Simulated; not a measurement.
# Gaps and decay in ZnSe/CdS stacks, part 3 of 5

Aim: gap, minibands and decay constants of ZnSe/CdS superlattices of several periods. The crystals are ZnSe zinc blende(001) and CdS zinc blende(001), on a common net of side 4.059 Å (+0.0 % and -3.4 % against typed lattice constants near PBE's). Layer spacings come from each crystal relaxed along the normal on that net, and the joins take bond lengths estimated from both crystals. The stacks are then relaxed. The first steps treat the bulk crystals alone. LDA has lattice constants of its own, so the true strain differs.

LDA DFT, plane waves, PAW files (the session's first sound run).

So far, gap on the k-mesh (eV): step 3 (band edges, strain 0.0001, crystal ZnSe zinc blende(001)) 0.992; step 5 (band edges, strain -0.0336, crystal CdS zinc blende(001)) 0.943.

### Step 7. Band edges of the superlattice, atomic layers of each crystal 2×8, k-mesh 6×6×2

The band edges of this cell are searched, off the mesh as well. The next step's energy window follows from its gap.

input.yaml reads:

```yaml
crystal:
  lattice:
    - [4.059, 0.0, 0.0]
    - [0.0, 4.059, 0.0]
    - [2.0295, 2.0295, 14.1768288265]
  atoms:
    - { symbol: Se, position: [0.5031928135, 0.0031932756, -0.0063844552] }
    - { symbol: Zn, position: [0.4566763494, 0.4566823988, 0.0866347906] }
    - { symbol: S, position: [-0.0846709807, 0.4153337157, 0.1693293742] }
    - { symbol: Cd, position: [-0.1357568153, -0.1357594409, 0.2715146884] }
    - { symbol: S, position: [0.3134703662, -0.1865306089, 0.3730583216] }
    - { symbol: Cd, position: [0.2626617838, 0.2626571921, 0.4746809053] }
    - { symbol: S, position: [-0.2881040468, 0.2118956929, 0.5762109362] }
    - { symbol: Cd, position: [-0.3389057624, -0.3389092435, 0.6778190427] }
    - { symbol: S, position: [0.1102674614, -0.3897324529, 0.7794708488] }
    - { symbol: Cd, position: [0.0593892403, 0.0593898805, 0.8812247286] }
kpoints:
  mp_grid: { grid: [6, 6, 2] }
  band_path: { path: [VBM, CBM], npoints: 24 }
scf:
  occupations: { method: fixed }
  max_iter: 120
hamiltonian:
  xc: lda
output:
  eigenvalues: true
  write_potential: true
  write_density: true
  volumetric_format: npy
  elf: true
```

Launch:

```console
dft run input.yaml --threads 4 --pin off --max-ram 10240MiB --backend cpu --events-out ev --progress --plain --runs-dir out
```

Numbers of over 12 decimals in the logs are rounded to 6 here.

Log:

```text
Warning: the atoms were moved onto the symmetric positions of the space group found under crystal.symmetry.tolerance 1.0e-5 (fractional; no operation is sought that the atoms, as they stand in a round, miss by more than twice it, and no atom is moved by as much as it), and the run uses the moved positions. Before a round's move an operation carried an atom to 5.27e-5 Å from where it should land, the largest such dist [...]
[...]
Crystal: 10 atoms, lattice volume = 233.570 Å³
Basis set: ecut = 420 eV, 4571 PW (Γ)
Bands: 80, of which v1, the nominal top of the filled ones, is band 66 counted from 1 (65 counted from 0)
Symmetry: 1 space group operations
k-points: 40 of 72 (time reversal used)
[...]
SCF iter   1: F=—  HF=-44585.454260 eV  |F-HF|=—  |Δ(HF+E_count)|=         —  Δρ=8.01e-3  dr2=1.41e-1  ethr=1.77e-3  ⟨swp⟩=5.0  Hψ=9602  notcnv=0  defer=455
[...]
SCF iter   8: F=-44585.410376 eV  HF=-44585.410376 eV  |F-HF|=4.13e-9  |Δ(HF+E_count)|=   1.84e-7  Δρ=2.70e-6  dr2=1.90e-8  ethr=7.58e-11  ⟨swp⟩=10.4  Hψ=13872  notcnv=0
SCF 1 converged in 8 iterations: F = -44585.410376 eV  dr2 = 1.90e-8
[...]
SCF converged after 8 iterations
Free energy (F): -44585.410376 eV
[...]
Internal energy: -44585.410376 eV  (E = F + TS)
E sigma→0 (E₀):  -44585.410376 eV
Fermi energy:    7.293717 eV
[...]
--- Band table (eV; the first three rows and the last of 40) ---
  k-point 0: bands = [... 62 lower, 6.5596, 7.1989, 7.2321, 7.2937, 8.1970, 10.1688, 10.3326, 10.5808, ... 10 higher]
  k-point 1: bands = [... 62 lower, 6.8544, 6.8943, 7.0440, 7.1695, 9.0768, 9.1884, 10.3642, 10.7740, ... 10 higher]
  k-point 2: bands = [... 62 lower, 6.6100, 6.6105, 6.8884, 7.2150, 9.2636, 10.1732, 10.4494, 10.8601, ... 10 higher]
  k-point 39: bands = [... 62 lower, 4.9485, 5.0639, 5.1818, 5.2027, 10.3628, 10.9085, 10.9493, 11.2489, ... 10 higher]
```

It took 3.7 min on 4 threads of Arm Neoverse V1, shared host; peak memory 1.6 GiB.

This step gave:

| Quantity | Value |
| --- | --- |
| gap on the k-mesh | 0.9033 eV |
| gap on path | 0.9033 eV, by band count; negative where bands overlap |

Levels at VBM (eV): -7.96, -7.95, -7.93, -7.85, -7.82, -7.80, -7.74, -7.72, -7.70, -7.64, -7.54, -7.51, -7.50, -7.49, -7.46, -7.43, -7.26, -6.53, -6.49, -6.36, -6.32, -6.19, -4.03, -3.98, -2.31, -2.14, -2.10, -2.04, -2.01, -1.98, -1.11, -1.02, -0.85, -0.73, -0.09, -0.06, 0.00, 0.90, 2.88, 3.04.

Valence density in the ca plane at fractional y = 0.415, with atoms of Zn and S within 0.2 Å of it. It is the smooth field of the valence electrons, not physical close to the nuclei.

Ten steps, logarithmic in the rise over the least value, from '0' (0 e/Å³) to '9' (20 e/Å³), each cell a mean:
```
00012322332000000000111111000011221100000
00012333332100000000112222111111111000000
00112333321000000000122332222110000000000
01232222210000000000112332223210000000000
12576321100000000011112222122210000000000
13699521000000001122211111111110000000000
12588520000000001245421000000111100000000
01244321000000001366531000000112211000000
00112222100000001356531000000122322100000
00012333210000000134321000000123332110000
00012333321000000011111100000112332110000
```
Columns run along c (14.5 Å), rows up along a (4.1 Å). Atoms in or near the plane, at fractional coordinates: Zn at (0.09, 0.46), S at (0.17, 0.92).

ELF in the ca plane at fractional y = 0.415, with atoms of Zn and S within 0.2 Å of it. It is the smooth field of the valence electrons, not physical close to the nuclei.

Values, 6 rows by 16 columns, each cell a mean:
```
0.07 0.61 0.43 0.65 0.40 0.04 0.04 0.16 0.59 0.67 0.21 0.23 0.62 0.50 0.12 0.04
0.15 0.32 0.76 0.74 0.30 0.04 0.03 0.20 0.73 0.81 0.28 0.21 0.19 0.14 0.06 0.11
0.18 0.06 0.27 0.34 0.07 0.06 0.12 0.17 0.52 0.73 0.27 0.20 0.12 0.03 0.06 0.21
0.18 0.03 0.15 0.08 0.02 0.11 0.19 0.33 0.23 0.33 0.15 0.21 0.45 0.23 0.06 0.17
0.13 0.22 0.48 0.36 0.04 0.10 0.19 0.42 0.27 0.08 0.05 0.46 0.80 0.58 0.12 0.07
0.06 0.57 0.75 0.71 0.23 0.05 0.13 0.22 0.22 0.22 0.07 0.46 0.82 0.67 0.17 0.04
```
Columns run along c (14.5 Å), rows up along a (4.1 Å). Atoms in or near the plane, at fractional coordinates: Zn at (0.09, 0.46), S at (0.17, 0.92).

Electrostatic potential energy in the ca plane at fractional y = 0.415, with atoms of Zn and S within 0.2 Å of it. With pseudopotentials it is smooth inside the atoms' cores, unlike the true potential.

Values in eV, 6 rows by 16 columns, each cell a mean:
```
 12   6 -23 -16  10  12  12  11   8   7   9   9   8   9  11  12
  9   4  -7  -3  11  12  12  11   4  -3   3   3  10  12  12  12
 -2 -24   0  11  12  12  10   8   8   5   5   3  10  12  12  11
 -2 -26  -5  11  12  12   5  -9   4  11  10   9  10  11  12  12
  9  -2   4  10  12  12   4 -14  -2  11  12  10   1   7  11  12
 12   7 -17  -4  11  12   9   0   5  11  12  10  -4   4  10  12
```
Columns run along c (14.5 Å; values clipped at the 3rd and 97th percentile), rows up along a (4.1 Å). Atoms in or near the plane, at fractional coordinates: Zn at (0.09, 0.46), S at (0.17, 0.92).

The searched edges give 0.903 eV, as on the mesh.

### Step 8. Minibands and complex bands along the stacking, atomic layers of each crystal 2×8, k-mesh 6×6×2

This step: LDA DFT, plane waves, PAW files; complex bands by layer matching along the plane's normal.

The whole cell is now the period, so open channels are minibands and Im kz is the decay through the stack.

Edit input.yaml of step 7 so:

```diff
@@ -18,3 +18,2 @@
   mp_grid: { grid: [6, 6, 2] }
-  band_path: { path: [VBM, CBM], npoints: 24 }
 scf:
@@ -26,5 +25,6 @@
   eigenvalues: true
-  write_potential: true
-  write_density: true
-  volumetric_format: npy
-  elf: true
+  transmission:
+    leads: [[0, 0]]
+    kpoints: [[0.0, 0.0], [0.5, 0.0]]
+    e_range: [-1.5, 2.4]
+    de: 0.06
```

Log:

```text
[...]
Crystal: 10 atoms, lattice volume = 233.570 Å³
Basis set: ecut = 420 eV, 4571 PW (Γ)
Bands: 80, of which v1, the nominal top of the filled ones, is band 66 counted from 1 (65 counted from 0)
Symmetry: 1 space group operations
k-points: 40 of 72 (time reversal used)
[...]
SCF iter   1: F=—  HF=-44585.454260 eV  |F-HF|=—  |Δ(HF+E_count)|=         —  Δρ=8.01e-3  dr2=1.41e-1  ethr=1.77e-3  ⟨swp⟩=5.0  Hψ=9602  notcnv=0  defer=455
[...]
SCF iter   8: F=-44585.410376 eV  HF=-44585.410376 eV  |F-HF|=4.13e-9  |Δ(HF+E_count)|=   1.84e-7  Δρ=2.70e-6  dr2=1.90e-8  ethr=7.58e-11  ⟨swp⟩=10.4  Hψ=13872  notcnv=0
SCF 1 converged in 8 iterations: F = -44585.410376 eV  dr2 = 1.90e-8
[...]
transmission: 18 of 36 steps passed
transmission: 36 of 36 steps passed
SCF converged after 8 iterations
Free energy (F): -44585.410376 eV
[...]
Internal energy: -44585.410376 eV  (E = F + TS)
E sigma→0 (E₀):  -44585.410376 eV
Fermi energy:    7.293717 eV
[...]
--- Band table (eV; the first three rows and the last of 40) ---
  k-point 0: bands = [... 62 lower, 6.5596, 7.1989, 7.2321, 7.2937, 8.1970, 10.1688, 10.3326, 10.5808, ... 10 higher]
  k-point 1: bands = [... 62 lower, 6.8544, 6.8943, 7.0440, 7.1695, 9.0768, 9.1884, 10.3642, 10.7740, ... 10 higher]
  k-point 2: bands = [... 62 lower, 6.6100, 6.6105, 6.8884, 7.2150, 9.2636, 10.1732, 10.4494, 10.8601, ... 10 higher]
  k-point 39: bands = [... 62 lower, 4.9485, 5.0639, 5.1818, 5.2027, 10.3628, 10.9085, 10.9493, 11.2489, ... 10 higher]
--- Transmission ---
  basis      : 145 plane waves across, 18 finite elements along
  points     : 2, as listed
  energies   : 66 from -1.500000 to 2.400000 eV about the Fermi level, 0.060000 eV apart; the leads are filled to 0.451652 eV, and channels, transmission and decay are at 0.480000 eV
  crystal 0  : Cd4Se1Zn1S4, at the sites [0, 0], period 14.1768 Å: whole cells are its period
    offset         : up to 0.0000 Å between an atom of the period and one for which it stands
    channels       : 0.000000e0 a spin
    conductance    : none, the energies end too early or step too widely for 300 K: set another output.transmission.e_range or a lower de, or, where they end at an eighth of basis.ecutwfc, a higher one
    slowest decay  : 0.0827 /Å at (0.0000, 0.0000)
```

It took 35 s on 4 threads; peak memory 0.95 GiB; 2.2 min of CPU time.

Numbers from this step:

* decay constant at the filling level, zone centre: 0.08272 Å⁻¹
* decay constant at the filling level, slowest listed point: 0.0827 Å⁻¹

Lower lead, k parallel (0, 0); values up to 1.271 1/Å, a degenerate pair printed once or twice; energies at which all values exceed this have no row. Im kz of the slowest decaying states against energy, zero at the highest filled level on the SCF mesh:

```csv
energy (eV),decay 1 (Å⁻¹),decay 2 (Å⁻¹),decay 3 (Å⁻¹),decay 4 (Å⁻¹)
-1.50,0.0605,1.07,-,-
-1.32,1.06,-,-,-
-1.20,1.05,-,-,-
-1.02,0.0572,1.04,-,-
-0.90,0.0262,0.0671,1.03,-
-0.72,1.02,-,-,-
-0.54,1.00,-,-,-
-0.42,0.0344,0.989,-,-
-0.24,0.0759,0.972,-,-
-0.12,0.949,0.971,-,-
0.00,0.0059,0.0498,0.106,0.947
0.06,0.0613,0.113,0.147,0.940
0.24,0.0795,0.213,0.225,0.918
0.36,0.0836,0.254,0.261,0.903
0.54,0.0804,0.300,0.304,0.879
0.66,0.0716,0.325,0.327,0.863
0.84,0.0405,0.356,0.357,0.836
1.02,0.381,0.381,0.808,-
1.14,0.395,0.789,1.26,1.27
1.32,0.414,0.414,0.759,1.25
1.44,0.424,0.425,0.738,1.24
1.62,0.438,0.439,0.705,1.23
1.80,0.00715,0.449,0.450,0.671
1.92,0.456,0.457,0.647,1.21
2.10,0.464,0.465,0.593,0.624
2.22,0.468,0.470,0.542,0.621
2.40,0.474,0.475,0.476,0.599
```

Lower lead, k parallel (0, 0). Table of Re kz of states that move upwards by energy, zero at the highest filled level on the SCF mesh:

| energy (eV) | channel 1 (Å⁻¹) | channel 2 (Å⁻¹) | channel 3 (Å⁻¹) |
| --- | --- | --- | --- |
| -1.50 | -0.211 | 0.114 | - |
| -1.38 | -0.171 | -0.152 | 0.138 |
| -1.26 | -0.108 | -0.107 | 0.161 |
| -1.08 | -0.0409 | 0.197 | - |
| -0.96 | - | - | - |
| -0.84 | -0.199 | 0.0132 | - |
| -0.72 | -0.175 | 0.0274 | 0.0672 |
| -0.54 | -0.139 | 0.132 | 0.137 |
| -0.42 | -0.113 | 0.196 | - |
| -0.30 | -0.0852 | - | - |
| -0.18 | -0.155 | -0.0518 | - |
| 0.00 | - | - | - |
| 0.12 | - | - | - |
| 0.24 | - | - | - |
| 0.36 | - | - | - |
| 0.54 | - | - | - |
| 0.66 | - | - | - |
| 0.78 | - | - | - |
| 0.90 | - | - | - |
| 1.08 | 0.0756 | - | - |
| 1.20 | 0.103 | - | - |
| 1.32 | 0.127 | - | - |
| 1.44 | 0.150 | - | - |
| 1.62 | 0.184 | - | - |
| 1.74 | 0.207 | - | - |
| 1.86 | - | - | - |
| 1.98 | -0.199 | - | - |
| 2.16 | -0.165 | - | - |
| 2.28 | -0.143 | - | - |
| 2.40 | -0.121 | - | - |

Lower lead, k parallel (0.5, 0); values up to 1.271 1/Å, a degenerate pair printed once or twice; energies at which all values exceed this have no row. Im kz of the slowest decaying states against energy, zero at the highest filled level on the SCF mesh:

| energy (eV) | decay 1 (Å⁻¹) | decay 2 (Å⁻¹) | decay 3 (Å⁻¹) | decay 4 (Å⁻¹) |
| --- | --- | --- | --- | --- |
| -1.50 | 0.858 | - | - | - |
| -1.32 | 0.0269 | 0.0269 | 0.762 | - |
| -1.14 | 0.610 | - | - | - |
| -0.90 | 0.420 | - | - | - |
| -0.72 | 0.111 | 0.111 | 0.635 | - |
| -0.54 | 0.162 | 0.712 | - | - |
| -0.30 | 0.204 | 0.766 | - | - |
| -0.12 | 0.226 | 0.790 | - | - |
| 0.00 | 0.238 | 0.801 | - | - |
| 0.06 | 0.243 | 0.806 | - | - |
| 0.24 | 0.256 | 0.816 | - | - |
| 0.42 | 0.265 | 0.823 | - | - |
| 0.66 | 0.273 | 0.828 | 1.18 | - |
| 0.84 | 0.275 | 0.829 | 1.12 | - |
| 1.02 | 0.274 | 0.828 | 1.08 | - |
| 1.26 | 0.269 | 0.824 | 1.03 | - |
| 1.44 | 0.262 | 0.820 | 0.994 | - |
| 1.62 | 0.251 | 0.814 | 0.961 | - |
| 1.80 | 0.237 | 0.237 | 0.808 | 0.808 |
| 1.98 | 0.218 | 0.801 | 0.899 | - |
| 2.22 | 0.183 | 0.789 | 0.860 | - |
| 2.40 | 0.145 | 0.780 | 0.780 | 0.831 |

At the listed wavevectors the last open channel is at -0.06 eV and the next at +0.96 eV on the grid. At +0.48 eV, the grid energy nearest the filling level (the middle of the gap on the SCF mesh), the slowest state at the listed wavevectors decays with κ = 0.0827 Å⁻¹, its amplitude falling by e over 12 Å.

(Part 3 of 5 ends here.)

[Logs are printed without paths, hosts, clocks, repeated set-up lines and the standing remarks that a program may print on its own settings, such as how far it seeks lower states.]

[Hosts, paths, dates, database ids (printed as entryN), source tags and the programs' standing remarks are cut or masked in the printed files.]
